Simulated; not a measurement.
# λ, α²F and ρ(T) of LaSi3Rh (I4mm), part 2 of 3

Question: is the lattice of LaSi3Rh (I4mm) stable, and if so, what are its coupling constant and resistivity?

DFT PBEsol, scalar-relativistic, plane waves, PAW.

So far. Step 2 (Relaxation): The largest force is now 4.1e-4 eV/Å and the largest stress component 0.0049 GPa. Step 3 (Relaxing tightly for phonons): The largest force is now 3.5e-4 eV/Å and the largest stress component 9.7e-4 GPa, small enough for phonons. The relaxed cell has a = 4.239, c = 9.793 Å (conventional setting).

### 4. Coupling and resistivity: q 3×3×3, k 9×9×9, scattering 16×16×16

Phonons, couplings and the Boltzmann equation in one run.

The input, input.yaml:

```yaml
crystal:
  lattice:
    - [-2.1194588738, 2.1194588738, 4.8966953987]
    - [2.1194588738, -2.1194588738, 4.8966953987]
    - [2.1194588738, 2.1194588738, -4.8966953987]
  atoms:
    - { symbol: La, position: [0.9998795344, 0.9998795344, 0.0] }
    - { symbol: Si, position: [0.4119899773, 0.4119899773, 0.0] }
    - { symbol: Si, position: [0.262069589, 0.762069589, 0.5] }
    - { symbol: Si, position: [0.762069589, 0.262069589, 0.5] }
    - { symbol: Rh, position: [0.6539903002, 0.6539903002, 0.0] }
kpoints:
  mp_grid: { grid: [9, 9, 9] }
hamiltonian:
  xc: pbesol
scf:
  occupations: { method: methfessel_paxton, width: 0.2 }
output:
  eigenvalues: true
phonons:
  method: dfpt
  qmesh: [3, 3, 3]
  temperatures: { t_max: 1000, t_step: 50 }
  qpath:
    path:
      - [0.0, 0.0, 0.0]
      - [0.0, 0.0, 0.5]
      - [0.25, 0.25, 0.25]
      - [0.0, 0.5, 0.0]
      - [0.0, 0.0, 0.0]
      - [0.5, 0.5, -0.5]
    npoints: 6
  electrical_resistivity:
    mesh: [16, 16, 16]
    temperatures: [20.0, 50.0, 80.0, 100.0, 150.0, 200.0, 273.0, 300.0, 400.0, 500.0, 600.0, 800.0]
  superconductivity: { mesh: [16, 16, 16] }
```

Command:

```console
$ dft run input.yaml --threads 16 --pin off --max-ram 61440MiB --backend cuda --events-out ev --progress --plain --runs-dir out --max-vram 78GiB
```

Numbers of over 12 decimals in the logs are rounded to 6 here.

Output:

```text
Warning: phonons: the dynamical matrix that this run interpolates holds no multipole term above the dipole-dipole one, and a site of this crystal is no centre of inversion, so its interpolated transverse optical and acoustic branches and sound speeds can stay off near Gamma, and the density of states and the thermodynamics with them. What a run solves at a wave vector of phonons.qpoints, Gamma apart, where the deck admits one, is free of this, and under fd what a larger phonons.supercell samples
[...]
Crystal: 5 atoms, lattice volume = 87.986 Å³
Basis set: ecut = 420 eV, 1697 PW (Γ), exchange–correlation on 80×80×80 points (8 copies of the dense FFT grid, shifted against one another)
Bands: 25, of which v1, the nominal top of the filled ones, is band 20 counted from 1 (19 counted from 0)
Symmetry: 8 space group operations
k-points: 75 of 729 (time reversal used)
[...]
SCF iter   1: F=—  HF=-14369.064755 eV  |F-HF|=—  |Δ(HF+E_count)|=         —  Δρ=5.96e-3  dr2=4.21e-2  ethr=1.77e-3  ⟨swp⟩=4.9  Hψ=8152  notcnv=0
[...]
SCF iter   2: F=—  HF=-14369.059425 eV  |F-HF|=—  |Δ(HF+E_count)|=   5.33e-3  S|Δr|=    0.00e0  Δρ=2.71e-3  dr2=1.03e-2  ethr=1.05e-4  ⟨swp⟩=2.3  Hψ=3448  notcnv=0
[...]
SCF iter  10: F=-14369.057601 eV  HF=-14369.057601 eV  |F-HF|=1.82e-12  |Δ(HF+E_count)|=  5.46e-12  S|Δr|=    0.00e0  Δρ=8.88e-8  dr2=3.24e-12  ethr=1.00e-12  ⟨swp⟩=8.6  Hψ=14085  notcnv=0
SCF 1 converged in 10 iterations: F = -14369.057601 eV  dr2 = 3.24e-12
[...]
SCF iter   1: F=—  HF=-14369.057675 eV  |F-HF|=—  |Δ(HF+E_count)|=         —  Δρ=7.77e-7  dr2=3.70e-10  ethr=4.02e-7  ⟨swp⟩=4.0  Hψ=14241  notcnv=0
[...]
SCF 2 converged in 5 iterations: F = -14369.057601 eV  dr2 = 2.04e-12
[...]
SCF 3 converged in 10 iterations: F = -14369.057601 eV  dr2 = 3.24e-12
[...]
SCF converged after 10 iterations
[...]
Hall coefficient in a weak field at 50 K (a third of the trace): 2.417e-10 m³/C (as a tensor it moves by 11.8 % between the two finest meshes); by each state's relaxation time: 2.234e-10 m³/C; by a constant relaxation time: 2.173e-10 m³/C
  mean free path at 80 K (of a tensor a third of its trace): 64.1 nm by what each carries, 53.4 by the Fermi surface alone
[...]
the resistivity times a path that all electrons share, by the Fermi surface of the deck's mesh alone (a third of the trace): 1.685e-15 Ω·m²
  not converged in the mesh (λ; λ_tr; the resistivity at 20 K by 6.53 %; the resistivity at 50 K by 8.44 %; the resistivity at 80 K by 8.28 %; the resistivity at 100 K by 7.31 %; the resistivity at 150 K by 4.85 %; the resistivity at 200 K by 2.97 %; the resistivity at 273 K by 2.23 %; the resistivity at 300 K by 2.74 %; the resistivity at 400 K by 4.25 %; the resistivity at 500 K by 4.86 %; the resistivity at 600 K  [...]
  vibrations of 27 cells: unjudged by the run; compare a larger repeat
  the changes of the potential over all sites missed a rigid shift's by 0.00 % (the site terms' by 0.00 %)
  at the force constants' own smearing the fine mesh and the k-points of their solves give squared frequencies that differ by 2.0 % of the larger at the most, at (0, 0, 0)
--- Superconductivity: potentials and phonons of a 3×3×3 supercell ---
           mesh         λ    ħω_log (meV)  μ* declared at (meV)
       16×16×16    0.4518          21.821               26.971
          8×8×8    0.4072          22.108               27.208
          4×4×4    0.2394          22.357               27.121
  λ by the species' shares of the modes' patterns: La 0.0913, Si 0.2697, Rh 0.0908
  with the Fermi level up to 50.5 meV (the hardest mode) off, states and modes as they are: density of states 0.9249 to 1.1438 /eV of one spin and cell, λ 0.4518 to 0.5505
  transition temperature on the deck's mesh (K), isotropic and anisotropic, restricted to the Fermi surface (FSR) and over the full bandwidth (FBW), and the last with the density of states resolved in a narrower window:
        μ*   McMillan   Allen–Dynes      iso. FSR      iso. FBW    aniso. FSR    aniso. FBW  narrow window
      0.08      2.801         2.862         2.571         2.602         2.763         2.819          2.818
      0.10      1.991         2.029         1.769         1.786         1.942         1.979          1.979
      0.12      1.334         1.357         1.150         1.158         1.301         1.324          1.325
      0.13      1.063         1.081         0.905         0.909         1.043         1.060          1.062
      0.14      0.829         0.842         0.698         0.700         0.823         0.836          0.838
      0.16      0.467         0.474         0.388         0.387         0.485         0.492          0.494
      0.20      0.094         0.096    none_found    none_found         0.128         0.129          0.131
  none_found: no transition down to 0.1 K
  isotope coefficients −∂ln Tc/∂ln M under μ* = 0.13, the force constants as they are, of the isotropic transitions restricted to the Fermi surface and over the full bandwidth: La 0.083 and 0.084, Si 0.115 and 0.120, Rh 0.091 and 0.092
  gaps at the Fermi level over the full bandwidth under μ* = 0.1, 0.495 K: 0.197 to 0.423 meV
[...]
not converged in the mesh (λ, the transition temperature): between neighbouring meshes, the two finest first, λ moves by 9.86 % and 41.22 % and the anisotropic transition temperature over the full bandwidth at μ* = 0.13 by 30.29 % and (not known); converged means that the two finest part by at most 2.00 % and 5.00 %
  vibrations of 27 cells: unjudged by the run; compare a larger repeat
[...]
```

Elapsed: 1.8 min, on 1 × NVIDIA GB200 with 16 threads of Arm Neoverse V2, shared host; peak memory 7.7 GiB.

This step gave:

* zero-point energy: 0.2050 eV/cell
* share of imaginary modes in the plain interpolation between solved wavevectors: 0
* highest frequency, solved or plainly interpolated: 406.5 cm⁻¹
* Debye temperature (second moment): 449 K
* resistivity at 300 K: 27.62 μΩ cm, mean of the axes
* coupling constant λ: 0.4518
* density of states at the Fermi level: 0.9459 states/eV a spin and cell
* log mean phonon energy ħω_log: 21.82 meV
* transport coupling constant λ_tr: 0.445, 0.445, 0.4132 (xx, yy, zz)
* Drude plasma energy: 4.333, 4.333, 3.869 eV (xx, yy, zz)
* resistivity times mean free path: 15.77, 15.77, 19.02 × 10⁻¹⁶ Ω m² (xx, yy, zz)
* second-moment phonon energy ħω₂: 26.97 meV

Resistivity, by row:

| T (K) | ρ_xx (μΩ cm) | ρ_yy | ρ_zz | ρ by Ziman's lowest order, mean | ρ by relaxation times, mean | within 2 % of the coarser mesh |
| --- | --- | --- | --- | --- | --- | --- |
| 20 | 0.01785 | 0.01785 | 0.02273 | 0.03493 | 0.02621 | no |
| 50 | 0.8194 | 0.8194 | 0.9798 | 1.141 | 0.9093 | no |
| 80 | 2.973 | 2.973 | 3.511 | 3.62 | 3.217 | no |
| 100 | 4.856 | 4.856 | 5.708 | 5.677 | 5.234 | no |
| 150 | 10.21 | 10.21 | 11.94 | 11.33 | 10.99 | no |
| 200 | 15.71 | 15.71 | 18.33 | 17.07 | 16.92 | no |
| 273 | 23.46 | 23.46 | 27.25 | 25.17 | 25.24 | no |
| 300 | 26.22 | 26.22 | 30.42 | 28.07 | 28.21 | no |
| 400 | 36.07 | 36.07 | 41.63 | 38.46 | 38.74 | no |
| 500 | 45.42 | 45.42 | 52.17 | 48.39 | 48.72 | no |
| 600 | 54.38 | 54.38 | 62.21 | 57.94 | 58.26 | no |
| 800 | 71.42 | 71.42 | 81.12 | 76.16 | 76.34 | no |

By its own test the run is not converged in the mesh. λ = 0.452 and 27.6 μΩ cm at 300 K. By the run's own test λ moves by 10 % between its two finest scattering meshes.

(Continued in part 3 of 3.)

[Logs are printed without paths, hosts, clocks, repeated set-up lines and the standing remarks that a program may print on its own settings, such as how far it seeks lower states.]

[Hosts, paths, dates, database ids (printed as entryN), source tags and the programs' standing remarks are cut or masked in the printed files.]
